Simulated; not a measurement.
# ZrTeSe monolayer, Janus: optical mode 6 A1 to A' against strain, fitted and tested on a withheld row

System: ZrTeSe monolayer, Janus, 1 Zr, 1 Se and 1 Te in the cell.

Method: DFT PBE, scalar-relativistic, plane waves, PAW; PAW set soft_1. Settings shared by all rows: cutoff 420 eV. The width is clamped, so the contraction across the strain that a free sheet shows is left out. These are harmonic frequencies at zero temperature: anharmonic shifts, linewidths and thermal expansion are left out. Spin-orbit coupling is left out, which can matter for the heavy elements here. The starting cell was built on a prototype and not taken from a measurement. Only the zone centre was solved, so an instability at another wavevector cannot show here.

Optical modes are counted from below at rest and tracked from member to member by their patterns, and modes that stay within 0.3 cm⁻¹ of each other stand once; the cell is clamped and the atoms are relaxed; all runs use 12×12×1 k points and Methfessel-Paxton smearing of 0.2 eV.

Results; the value marked ? is withheld:

```
strain (%)  optical mode 6 A1 to A' (cm⁻¹)
        -3                          244.32
        -2                          241.59
        -1                          238.92
         0                          236.29
         1                          233.65
         2                          231.03
         3                          228.54
         4                               ?
         5                          223.81
```

Q: What optical mode 6 A1 to A' should the row at strain = 4 % hold? Fit a suitable law to the other rows.

**Law.** A mode that keeps its pattern shifts smoothly with strain, linearly at first; a cubic holds the slope and its change. In symbols, ω = c0 + c1 x + c2 x² + c3 x³, x in %, with optical mode 6 A1 to A' in cm⁻¹.

**Fit.** Least squares on 8 rows gives c0 = 236.263, c1 = -2.6527, c2 = 0.017913 and c3 = 0.0028708.

```
strain (%)  computed      fit  computed − fit
        -3    244.32  244.305           0.015
        -2    241.59  241.617          -0.027
        -1    238.92  238.931          -0.011
         0    236.29  236.263           0.027
         1    233.65  233.631           0.019
         2    231.03  231.052          -0.022
         3    228.54  228.544          -0.004
         5    223.81  223.806           0.004
```

At zero strain the mode shifts by -2.65 cm⁻¹, or -1.12 %, for each percent of strain.

**Prediction.** At strain = 4 % the law predicts 226.123 cm⁻¹. The computed value is 226.15 cm⁻¹, 0.027 above the prediction (under 0.1 % of it). The row lies between fitted rows, so this is an interpolation. The miss is 1.5 times the rms residual of the fit, 0.018.

Wall times in the study that this comes from, which may hold more runs than are used here (PBE, ZrTeSe, 3 atoms, cutoff 420 eV), all on 4 threads of Arm Neoverse V2, shared host:

| run | k-mesh | runs | wall time |
| --- | --- | --- | --- |
| cell relaxation | 6×6×1 | 1 | 13 s |
| cell relaxation | 12×12×1 | 2 | 29 to 31 s each |
| DFPT phonons | 12×12×1 | 9 | 99 s to 2.8 min each |
| relaxation of atoms | 12×12×1 | 8 | 50 to 60 s each |

[Logs are printed without paths, hosts, clocks, repeated set-up lines and the standing remarks that a program may print on its own settings, such as how far it seeks lower states.]

[Hosts, paths, dates, database ids (printed as entryN), source tags and the programs' standing remarks are cut or masked in the printed files.]
